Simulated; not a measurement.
Entries from a set of simulations; values are calculated unless marked as measured.

```cif
data_vs2
_symmetry_space_group_name_H-M 'P 1'
_symmetry_Int_Tables_number 1
_cell_length_a 3.1422
_cell_length_b 3.1422
_cell_length_c 36.1848
_cell_angle_alpha 90.000
_cell_angle_beta 90.000
_cell_angle_gamma 120.000
_cell_volume 309.40
loop_
_atom_site_label
_atom_site_type_symbol
_atom_site_fract_x
_atom_site_fract_y
_atom_site_fract_z
_atom_site_occupancy
S1 S 0.33333 0.66667 0.45876 1
V2 V 0.00000 0.00000 0.50000 1
S3 S 0.33333 0.66667 0.54124 1
_calc_subject 'The 2H-VS2 monolayer between two gates'
_calc_method 'plane-wave DFT, PBE-D3(BJ), built-in PAW (and 1 further level or step)'
_calc_program 'unnamed code'
_calc_settings_of_one_run 'cutoff 420 eV, 54×54×1 k-mesh, Fermi-Dirac occupations, smearing width 0.02585 eV, collinear spin, 1 layers, stack 2H-VS2 monolayer, gates two, alike, added electrons 0, PAW set soft 2, distance from the layer to a gate 4.5 Å, starting moments -0.02 0.74 -0.02 μB'
_calc_cost '13 runs, 26 min in all on 4 threads of Arm Neoverse V1, shared host (the runs of this entry)'
_calc_notes 'The run is spin-polarised, with a total moment of 0.97 μB a cell (absolute 1.14). The program’s warnings: xc potential rough in thin density.'
_calc_gap_with_uncharged_gates 'none'
_calc_gate_voltage_at_11x1e13_holes_per_cm2 '-3.58 V'
_calc_gate_voltage_at_6x1e13_electrons_per_cm2 '+1.92 V'
_calc_total_capacitance_near_9x1e13_holes_per_cm2 '4.88 µF/cm²'
```

[Logs are printed without paths, hosts, clocks, repeated set-up lines and the standing remarks that a program may print on its own settings, such as how far it seeks lower states.]

[Hosts, paths, dates, database ids (printed as entryN), source tags and the programs' standing remarks are cut or masked in the printed files.]

[Maps of the electrostatic potential energy from the program leave out the sawtooth potential of an applied field or a dipole correction, so their vacuum need not be flat; planar profiles and work functions include it.]
